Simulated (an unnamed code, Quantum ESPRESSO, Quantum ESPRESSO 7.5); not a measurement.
# Ti2NCl2 MXene, 1 layer: simulated STM images

Wanted: constant-height and constant-current maps of Ti2NCl2 MXene, 1 layer.

Method: plane-wave DFT, PBE, GBRV ultrasoft pseudopotentials (geometry and cross-check by the unnamed code with PAW datasets; geometry under PBE), in Quantum ESPRESSO 7.5.

## 1. Set-up

The cell holds 5 atoms: 2 Cl, 2 Ti and 1 N. Cell: a = 3.029 Å, b = 3.029 Å, c = 21.851 Å, α = 90.0°, β = 90.0°, γ = 120.0°. It derives from Ti2NCl2. Vacuum lies along c.

Coordinates:

```
CELL_PARAMETERS angstrom
3.02874 0.00000 0.00000
-1.51437 2.62297 0.00000
0.00000 0.00000 21.85067
ATOMIC_POSITIONS crystal
Cl 0.33333 0.66667 0.36612
Ti 0.66667 0.33333 0.44531
N 0.00000 0.00000 0.50000
Ti 0.33333 0.66667 0.55469
Cl 0.66667 0.33333 0.63388
```

## 2. Geometry from the unnamed code

A relaxation in the unnamed code fixes the structure of this slab for the runs on it.

The input, input.yaml:

```yaml
crystal:
  lattice:
    - [3.02874, 0.0, 0.0]
    - [-1.51437, 2.6229657815, 0.0]
    - [0.0, 0.0, 21.850666233]
  atoms:
    - { symbol: Cl, position: [0.3333333333, 0.6666666667, 0.3661215596] }
    - { symbol: Ti, position: [0.6666666667, 0.3333333333, 0.445307841], spin: 1.0 }
    - { symbol: "N", position: [0.0, 0.0, 0.5] }
    - { symbol: Ti, position: [0.3333333333, 0.6666666667, 0.554692159], spin: 1.0 }
    - { symbol: Cl, position: [0.6666666667, 0.3333333333, 0.6338784404] }
magnetization:
  spin_polarized: true
kpoints:
  mp_grid: { grid: [12, 12, 1] }
hamiltonian:
  xc: pbe
scf:
  occupations: { method: fermi_dirac, width: 0.05 }
  convergence: { dr2_threshold: 1.0e-08 }
relax:
  f_tol: 0.02
output:
  write_potential: true
  write_density: true
  volumetric_format: npy
```

Command:

```console
dft run input.yaml --threads 4 --pin off --max-ram 8192MiB --backend cpu --events-out ev --progress --plain --runs-dir out
```

Numbers of over 12 decimals in the logs are rounded to 6 here.

The program printed:

```text
Engine: dft, aarch64-unknown-linux-gnu
Pseudopotentials: kind: paw
Pseudopotential: Cl, paw, valence charge 7, recommended cutoff 420 eV (normal), Cl.paw
Pseudopotential: Ti, paw, valence charge 12, recommended cutoff 420 eV (normal), Ti.paw
Pseudopotential: N, paw, valence charge 5, recommended cutoff 420 eV (normal), N.paw
Functional definition: PBE
  parameter kappa = 0.804
  parameter beta = 0.066725
  exchange = pbe_x(kappa = kappa, mu = beta*pi^2/3)
  correlation = pbe_c(beta = beta)
Crystal: 5 atoms, lattice volume = 173.588 Å³
Basis set: ecut = 420 eV, 3337 PW (Γ), exchange–correlation on 48×48×300 points (8 copies of the dense FFT grid, shifted against one another)
Bands: 28, of which v1, the nominal top of the filled ones, is band 22 counted from 1 (21 counted from 0)
Symmetry: 12 space group operations
Space group: P-3m1 (ITA 164), of the structure as read, at distance tolerance 5.6e-5 Å
Magnetic group: BNS 164.85 (UNI 1315), of the structure as read, at distance tolerance 5.6e-5 Å
k-points: 19 of 144
Non-local potential: Cl, projectors of the file, l = 0: 2, l = 1: 2, l = 2: 2
Non-local potential: Ti, projectors of the file, l = 0: 3, l = 1: 2, l = 2: 3, l = 3: 1
Non-local potential: N, projectors of the file, l = 0: 2, l = 1: 2, l = 2: 1
PAW form: soft (Blöchl's): semilocal exchange-correlation on the pseudo side does not see the compensation charge
PAW one-centre angular grid: Cl, 110 points (default); XC on 64 Gauss nodes
PAW one-centre angular grid: Ti, 590 points (default); XC on 64 Gauss nodes
PAW one-centre angular grid: N, 110 points (default); XC on 64 Gauss nodes
Initial density: superposition of atomic densities (neutral atoms: chi_scale 0, normalization atom)
Starting moments: Σ|m| = 2 μB on 2 of 5 sites
Initial wavefunctions: pseudopotential atomic-orbital guess
Functional: x = pbe(κ = 0.804, μ = 0.219515), c = pbe(β = 0.066725)
SCF iter   1: F=—  HF=-7553.512961 eV  |F-HF|=—  |Δ(HF+E_count)|=         —  Δρ=4.11e-2 (↑4.11e-2 ↓3.31e-2)  dr2=1.76e1  dr2_m=2.80e-1  M=0.966 μB ∫|m|=1.102 μB  β_m=0.30  ethr=3.10e-3  ⟨swp⟩=9.2  Hψ=5745  notcnv=0
Mixer restart at iter 1: flushing history
preconditioner: auto → LDOS  [metal: Δε(μ)=0.032 eV  Ē_g=10.050 eV  σ=0.050 eV  W_gap=0.16  n_scr=14 (ndim 8)  ℏωp=14.6 eV  f_vac=0.581  D(μ)=1.98/eV (n_scr^D=8)]
spin=Collinear: LDOS preconditioning applied to the charge; magnetization (m = ρ↑ − ρ↓) channel mixes plain (no charge-response kernel on spin).
SCF iter   2: F=—  HF=-7551.300942 eV  |F-HF|=—  |Δ(HF+E_count)|=    2.21e0  Δρ=2.85e-2 (↑2.85e-2 ↓2.21e-2)  dr2=7.20e0  dr2_m=1.80e-1  M=0.834 μB ∫|m|=0.958 μB  β_m=0.54  ethr=3.10e-3  ⟨swp⟩=2.1  Hψ=1982  notcnv=0  defer=21
SCF iter   3: F=—  HF=-7549.819478 eV  |F-HF|=—  |Δ(HF+E_count)|=    1.48e0  Δρ=6.83e-3 (↑6.83e-3 ↓6.56e-3)  dr2=7.60e-2  dr2_m=5.14e-2  M=0.405 μB ∫|m|=0.546 μB  β_m=0.54  ethr=3.10e-3  ⟨swp⟩=3.2  Hψ=2233  notcnv=0  defer=19
SCF iter   4: F=—  HF=-7549.940423 eV  |F-HF|=—  |Δ(HF+E_count)|=         —  Δρ=6.67e-3 (↑6.67e-3 ↓6.26e-3)  dr2=5.96e-3  dr2_m=6.41e-2  M=0.107 μB ∫|m|=0.192 μB  β_m=0.54  ethr=1.77e-4  ⟨swp⟩=3.6  Hψ=2561  notcnv=0  defer=12
SCF iter   5: F=—  HF=-7549.937452 eV  |F-HF|=—  |Δ(HF+E_count)|=   2.97e-3  Δρ=3.62e-3 (↑3.62e-3 ↓3.16e-3)  dr2=2.23e-3  dr2_m=1.77e-2  M=0.066 μB ∫|m|=0.120 μB  β_m=0.77  ethr=1.39e-5  ⟨swp⟩=2.2  Hψ=1793  notcnv=0  defer=12
SCF iter   6: F=—  HF=-7549.938255 eV  |F-HF|=—  |Δ(HF+E_count)|=   8.03e-4  Δρ=6.90e-4 (↑1.81e-4 ↓6.90e-4)  dr2=1.37e-3  dr2_m=1.84e-4  M=0.010 μB ∫|m|=0.021 μB  β_m=0.74  ethr=5.19e-6  ⟨swp⟩=2.7  Hψ=2186  notcnv=0  defer=12
SCF iter   7: F=—  HF=-7549.938069 eV  |F-HF|=—  |Δ(HF+E_count)|=   1.86e-4  Δρ=2.00e-4 (↑2.00e-4 ↓1.51e-4)  dr2=3.71e-5  dr2_m=4.38e-5  M=0.004 μB ∫|m|=0.009 μB  β_m=0.80  ethr=3.18e-6  ⟨swp⟩=2.0  Hψ=1443  notcnv=0  defer=12
SCF iter   8: F=—  HF=-7549.938095 eV  |F-HF|=—  |Δ(HF+E_count)|=   2.58e-5  Δρ=4.31e-5 (↑4.31e-5 ↓2.22e-5)  dr2=3.40e-6  dr2_m=1.26e-6  M=0.000 μB ∫|m|=0.001 μB  β_m=0.79  ethr=8.63e-8  ⟨swp⟩=3.3  Hψ=2245  notcnv=0  defer=12
SCF iter   9: F=—  HF=-7549.938096 eV  |F-HF|=—  |Δ(HF+E_count)|=   1.39e-6  Δρ=1.64e-5 (↑8.43e-6 ↓1.64e-5)  dr2=8.46e-7  dr2_m=1.47e-7  M=-0.000 μB ∫|m|=0.000 μB  β_m=0.74  ethr=7.92e-9  ⟨swp⟩=2.1  Hψ=1844  notcnv=0  defer=12
SCF iter  10: F=—  HF=-7549.938096 eV  |F-HF|=—  |Δ(HF+E_count)|=   1.38e-7  Δρ=3.81e-6 (↑3.81e-6 ↓2.75e-6)  dr2=8.82e-8  dr2_m=3.45e-9  M=0.000 μB ∫|m|=0.000 μB  β_m=0.75  ethr=1.97e-9  ⟨swp⟩=2.2  Hψ=1559  notcnv=0  defer=12
SCF iter  11: F=—  HF=-7549.938096 eV  |F-HF|=—  |Δ(HF+E_count)|=   8.63e-8  Δρ=1.05e-6 (↑1.05e-6 ↓7.93e-7)  dr2=3.28e-9  dr2_m=4.41e-10  M=-0.000 μB ∫|m|=0.000 μB  β_m=0.70  ethr=2.05e-10  ⟨swp⟩=3.1  Hψ=2157  notcnv=0  defer=12
SCF iter  12: F=—  HF=-7549.938096 eV  |F-HF|=—  |Δ(HF+E_count)|=   1.37e-8  Δρ=3.62e-7 (↑2.47e-7 ↓3.62e-7)  dr2=1.72e-10  dr2_m=7.89e-11  M=-0.000 μB ∫|m|=0.000 μB  β_m=0.73  ethr=7.62e-12  ⟨swp⟩=2.5  Hψ=1921  notcnv=0  defer=12
SCF iter  13: F=-7549.938096 eV  HF=-7549.938096 eV  |F-HF|=2.82e-11  |Δ(HF+E_count)|=   4.24e-9  Δρ=6.06e-8 (↑5.90e-8 ↓6.06e-8)  dr2=4.43e-12  dr2_m=4.12e-12  M=-0.000 μB ∫|m|=0.000 μB  ethr=1.00e-12  ⟨swp⟩=5.4  Hψ=6091  notcnv=0
WARN: the starting moments were not kept: the SCF closed with an absolute magnetisation of 3.7e-6 μB, where they sum to 2 μB in size (2 sites). That is at most 0.1 of that sum. Measured as dr2_m measures the in/out step, that magnetisation stands 1.9e-12 eV from none, at or under the dr2_threshold of 1.0e-8 eV: it is no larger than a step whose dr2_m would equal this threshold. The system may hold no moment; this SCF [...]
SCF 1 converged in 13 iterations: F = -7549.938096 eV  dr2 = 4.43e-12
  greatest PAW one-centre occupation: 0.999 electrons in one spin orbital (limit 2), on the Ti atom at site 3 (counted from 0), in its partial waves of l = 0
relax step   1: F+E_penalty+E_count = -7549.93809606 eV  Δ(F+E_penalty+E_count) = +0.000e0 eV  max|allowed force component| = 1.615e0 eV/Å  Δτ_max = 0.0000 Å  (13 SCF iters, accepted)
Initial density: handed on by an earlier stage of this run
Starting moments: Σ|m| = 2 μB on 2 of 5 sites; this step starts from the density that it was given
Initial wavefunctions: those handed on with the density
iter 1 solved again at ethr=2.79e-4 eV; its pass at ethr=3.10e-3 eV (dr2=1.20e-1 eV) is discarded
SCF iter   1: F=—  HF=-7550.058775 eV  |F-HF|=—  |Δ(HF+E_count)|=         —  Δρ=6.36e-3 (↑6.36e-3 ↓5.60e-3)  dr2=1.22e-1  dr2_m=3.50e-2  M=-0.001 μB ∫|m|=0.037 μB  β_m=0.30  ethr=2.79e-4  ⟨swp⟩=2.1  Hψ=4576  notcnv=0  defer=9
[...]
SCF iter   8: F=—  HF=-7550.074438 eV  |F-HF|=—  |Δ(HF+E_count)|=   2.78e-9  Δρ=1.67e-6 (↑1.33e-6 ↓1.67e-6)  dr2=7.93e-9  dr2_m=2.54e-9  M=0.000 μB ∫|m|=0.000 μB  β_m=0.72  ethr=1.16e-10  ⟨swp⟩=2.4  Hψ=2014  notcnv=0  defer=16
iter 9 did not close the SCF: its close was put off for a magnetic moment that had not settled (scf_convergence_deferred on its scf_iter line)
SCF iter   9: F=-7550.074438 eV  HF=-7550.074438 eV  |F-HF|=7.65e-9  |Δ(HF+E_count)|=   2.04e-8  Δρ=4.65e-7 (↑4.65e-7 ↓3.70e-7)  dr2=3.67e-10  dr2_m=1.85e-10  M=0.000 μB ∫|m|=0.000 μB  β_m=0.80  ethr=1.84e-11  ⟨swp⟩=7.0  Hψ=7038  notcnv=0
SCF iter  10: F=-7550.074438 eV  HF=-7550.074438 eV  |F-HF|=1.82e-12  |Δ(HF+E_count)|=   7.84e-9  Δρ=2.15e-7 (↑1.17e-7 ↓2.15e-7)  dr2=1.70e-10  dr2_m=1.66e-11  M=0.000 μB ∫|m|=0.000 μB  ethr=1.00e-12  ⟨swp⟩=5.8  Hψ=6001  notcnv=0
the starting moments were not kept: the SCF closed with an absolute magnetisation of 9.2e-6 μB, where they sum to 2 μB in size (2 sites). That is at most 0.1 of that sum. Measured as dr2_m measures the in/out step, that magnetisation stands 1.4e-11 eV from none, at or under the dr2_threshold of 1.0e-8 eV: it is no larger than a step whose dr2_m would equal this threshold.
SCF 2 converged in 10 iterations: F = -7550.074438 eV  dr2 = 1.70e-10
relax step   2: F+E_penalty+E_count = -7550.07443767 eV  Δ(F+E_penalty+E_count) = -1.363e-1 eV  max|allowed force component| = 9.451e-2 eV/Å  Δτ_max = 0.0899 Å  (10 SCF iters, accepted)
SCF iter   1: F=—  HF=-7550.074748 eV  |F-HF|=—  |Δ(HF+E_count)|=         —  Δρ=3.23e-4 (↑3.23e-4 ↓2.95e-4)  dr2=3.27e-4  dr2_m=8.58e-5  M=-0.000 μB ∫|m|=0.002 μB  β_m=0.65  ethr=6.83e-6  ⟨swp⟩=2.1  Hψ=2295  notcnv=0  defer=16
preconditioner: auto → LDOS  [metal: Δε(μ)=0.100 eV  Ē_g=9.284 eV  σ=0.050 eV  W_gap=0.39  n_scr=12 (ndim 8)  ℏωp=14.6 eV  f_vac=0.595  D(μ)=2.04/eV (n_scr^D=10)]
spin=Collinear: LDOS preconditioning applied to the charge; magnetization (m = ρ↑ − ρ↓) channel mixes plain (no charge-response kernel on spin).
SCF iter   2: F=—  HF=-7550.074818 eV  |F-HF|=—  |Δ(HF+E_count)|=   6.99e-5  Δρ=1.49e-4 (↑1.49e-4 ↓1.26e-4)  dr2=6.89e-5  dr2_m=1.40e-5  M=-0.000 μB ∫|m|=0.001 μB  β_m=0.45  ethr=7.60e-7  ⟨swp⟩=2.0  Hψ=1825  notcnv=0  defer=14
SCF iter   3: F=—  HF=-7550.074838 eV  |F-HF|=—  |Δ(HF+E_count)|=   2.00e-5  Δρ=8.24e-5 (↑8.24e-5 ↓7.63e-5)  dr2=7.75e-6  dr2_m=7.46e-6  M=-0.000 μB ∫|m|=0.001 μB  β_m=0.57  ethr=1.60e-7  ⟨swp⟩=2.0  Hψ=1465  notcnv=0  defer=14
SCF iter   4: F=—  HF=-7550.074847 eV  |F-HF|=—  |Δ(HF+E_count)|=   9.29e-6  Δρ=2.20e-5 (↑2.20e-5 ↓2.16e-5)  dr2=3.96e-7  dr2_m=5.46e-7  M=-0.000 μB ∫|m|=0.000 μB  β_m=0.60  ethr=1.80e-8  ⟨swp⟩=2.0  Hψ=1819  notcnv=0  defer=14
SCF iter   5: F=—  HF=-7550.074849 eV  |F-HF|=—  |Δ(HF+E_count)|=   2.03e-6  Δρ=4.71e-6 (↑3.97e-6 ↓4.71e-6)  dr2=3.36e-8  dr2_m=1.42e-8  M=-0.000 μB ∫|m|=0.000 μB  β_m=0.70  ethr=9.22e-10  ⟨swp⟩=2.3  Hψ=1974  notcnv=0  defer=14
SCF iter   6: F=—  HF=-7550.074850 eV  |F-HF|=—  |Δ(HF+E_count)|=   3.45e-7  Δρ=1.23e-6 (↑9.16e-7 ↓1.23e-6)  dr2=5.62e-9  dr2_m=3.40e-10  M=-0.000 μB ∫|m|=0.000 μB  β_m=0.62  ethr=7.81e-11  ⟨swp⟩=2.4  Hψ=1866  notcnv=0  defer=14
iter 7 did not close the SCF: its close was put off for a magnetic moment that had not settled (scf_convergence_deferred on its scf_iter line)
SCF iter   7: F=-7550.074850 eV  HF=-7550.074850 eV  |F-HF|=6.61e-10  |Δ(HF+E_count)|=   1.40e-8  Δρ=3.76e-7 (↑2.43e-7 ↓3.76e-7)  dr2=5.69e-10  dr2_m=5.19e-11  M=-0.000 μB ∫|m|=0.000 μB  β_m=0.57  ethr=1.31e-11  ⟨swp⟩=6.3  Hψ=6969  notcnv=0
SCF iter   8: F=-7550.074850 eV  HF=-7550.074850 eV  |F-HF|=6.33e-10  |Δ(HF+E_count)|=  4.00e-10  Δρ=1.22e-7 (↑1.00e-7 ↓1.22e-7)  dr2=1.42e-11  dr2_m=1.38e-11  M=-0.000 μB ∫|m|=0.000 μB  ethr=1.32e-12  ⟨swp⟩=5.9  Hψ=5800  notcnv=0
the starting moments were not kept: the SCF closed with an absolute magnetisation of 6.9e-6 μB, where they sum to 2 μB in size (2 sites). That is at most 0.1 of that sum. Measured as dr2_m measures the in/out step, that magnetisation stands 8.0e-12 eV from none, at or under the dr2_threshold of 1.0e-8 eV: it is no larger than a step whose dr2_m would equal this threshold.
SCF 3 converged in 8 iterations: F = -7550.074850 eV  dr2 = 1.42e-11
relax step   3: F+E_penalty+E_count = -7550.07484966 eV  Δ(F+E_penalty+E_count) = -4.120e-4 eV  max|allowed force component| = 3.343e-3 eV/Å  Δτ_max = 0.0044 Å  (8 SCF iters, accepted)
NSCF: frozen V_eff on 19 k-points
the band table was solved once a step of the walk had ended and its energy, with any forces and stress, was formed, with the checks that follow a solve (5807 applications of the Hamiltonian). They found nothing against the state; the energy, forces and stress were not computed again (output.eigenvalues in the input reference)
WARN: The output density's exchange-correlation potential varies sharply where the density is thin. Do not read a vacuum level from v_tot or v_xc, or from such a field of the output density. On a cell that repeats whose density bears no net charge and no dipole along the vacuum's axis use v_es (v_loc + v_h of the components); under efield.dipole_correction with no amplitude use v_es + v_field, which holds any externa [...]
SCF converged after 8 iterations
Magnetization: -0.0000 μB (21.5000 up, 21.5000 down)
Absolute magnetization: 0.0000 μB (∫|ρ↑−ρ↓|, with the PAW one-centre terms)
Spin contamination: 0.0000 ħ² per cell (⟨S²⟩ above its minimum at these occupations)
Per-site moments (μB) at R_I (Å): [(-2.385532821572449e-7, 1.017029), (-1.538177730448196e-6, 0.854272), (1.1625239335286728e-6, 0.854272), (-1.5381777304231116e-6, 0.854272), (-2.3855328218548293e-7, 1.017029)]
Free energy (F): -7550.074850 eV
Harris-Foulkes:  -7550.074850 eV  (|F-HF|=6.33e-10)
Internal energy: -7550.058720 eV  (E = F + TS)
E sigma→0 (E₀):  -7550.066785 eV
Entropy (-TS):   -0.016130 eV (-3.226 meV/atom)
Fermi energy:    2.624213 eV
--- Per-component energies (eV) ---
  E_band       = -730.419426
  E_kinetic    = 1012.198602
  E_local      = -39957.279989  (includes V_loc(G=0)·N_el)
  E_nonlocal   = 118.010933
  E_hartree    = 19512.184534
  E_xc         = -475.315746
  E_vxc        = -572.733576  (∫ρ·V_xc dr)
  E_paw        = -3541.440490  (= ΣΔE_a)
  E_vpaw       = -354.985196  (= ΣTr[D̂ρ^β])
  E_aug_tail   = 0.000489  (compensation charges beyond the density's cutoff)
  E_ewald      = 15781.582946
  E_smearing   = -0.016130  (= −TS)
  E_closure    = 0.000000  (closes the sum)
  Σ components = -7550.074850   (vs F -7550.074850, Δ=0.00e0)
--- Forces (eV/Å), atoms counted from 1 ---
  atom   1  Cl     0.00000000     0.00000000     0.00072318
  atom   2  Ti    -0.00000000    -0.00000000    -0.00334327
  atom   3  N      0.00000000     0.00000000     0.00000000
  atom   4  Ti     0.00000000     0.00000000     0.00334327
  atom   5  Cl     0.00000000    -0.00000000    -0.00072318
  max |Σ_I F_I| component: 2.31e-18 eV/Å
--- Band table (eV; the first three rows and the last of 38) ---
  k-point 0 ↑: bands = [... 18 lower, 0.0776, 0.0776, 2.0969, 2.1480, 2.1480, 3.8160, 3.8160, 3.9154, ... 2 higher]
  k-point 1 ↑: bands = [... 18 lower, -0.4743, -0.0942, 1.9449, 2.2407, 2.2952, 3.5705, 3.8315, 3.8745, ... 2 higher]
  k-point 2 ↑: bands = [... 18 lower, -0.7376, -0.4428, 1.4361, 2.4938, 2.6487, 3.4423, 3.8421, 3.8904, ... 2 higher]
  k-point 18 ↓: bands = [... 18 lower, -2.9192, -2.6616, 2.5286, 2.8431, 2.8431, 3.8815, 4.4404, 4.4404, ... 2 higher]
--- Relaxed structure (3 steps of the walk, 3 accepted, 0 SCFs on fresh bases) ---
  F+E_penalty+E_count = -7550.07484966 eV   max|allowed force component| = 3.343e-3 eV/Å
  atoms:
    - { symbol: Cl, position: [0.333333, 0.666667, 0.369675] }
    - { symbol: Ti, position: [0.666667, 0.333333, 0.449221] }
    - { symbol: N, position: [0, 0, 0.5] }
    - { symbol: Ti, position: [0.333333, 0.666667, 0.550779] }
    - { symbol: Cl, position: [0.666667, 0.333333, 0.630325] }
```

Elapsed: 10 s, on 4 threads of Arm Neoverse V2, shared host; peak memory 0.61 GiB; 39 s of CPU time.

Step by step:

```
step  energy less that of the first step (eV)  largest force component (eV/Å)
   1                                   0.0000                          1.6149
   2                                  -0.1363                          0.0945
   3                                  -0.1368                          0.0033
```

Forces are held to the 12 operations that the run works with; a distortion that breaks them can't arise in this run.

The atoms that moved most (Å):

```
atom     dx     dy      dz  length
 Ti4  0.000  0.000  -0.085   0.085
 Ti2  0.000  0.000   0.085   0.085
 Cl1  0.000  0.000   0.078   0.078
 Cl5  0.000  0.000  -0.078   0.078
```

Final coordinates:

```xyz
5
Lattice="3.0287 0.0000 0.0000 -1.5144 2.6230 0.0000 0.0000 0.0000 21.8507" Properties=species:S:1:pos:R:3
Cl    0.0000    1.7486    8.0777
Ti    1.5144    0.8743    9.8158
N     0.0000    0.0000   10.9253
Ti    0.0000    1.7486   12.0349
Cl    1.5144    0.8743   13.7730
```

The relaxation lowers the energy by 27 meV an atom.

This step gave:

```
free energy             : -7550.0748 eV
energy at zero smearing : -7550.0668 eV
smearing term TS        : 0.01613 eV
Fermi energy            : 2.624 eV
symmetry operations     : 12
```

[end of part 1 of 4]

[Logs are printed without paths, hosts, clocks, repeated set-up lines and the standing remarks that a program may print on its own settings, such as how far it seeks lower states.]

[Hosts, paths, dates, database ids (printed as entryN), source tags and the programs' standing remarks are cut or masked in the printed files.]

[Maps of the electrostatic potential energy from the unnamed code leave out the sawtooth potential of an applied field or a dipole correction, so their vacuum need not be flat; planar profiles and work functions include it.]
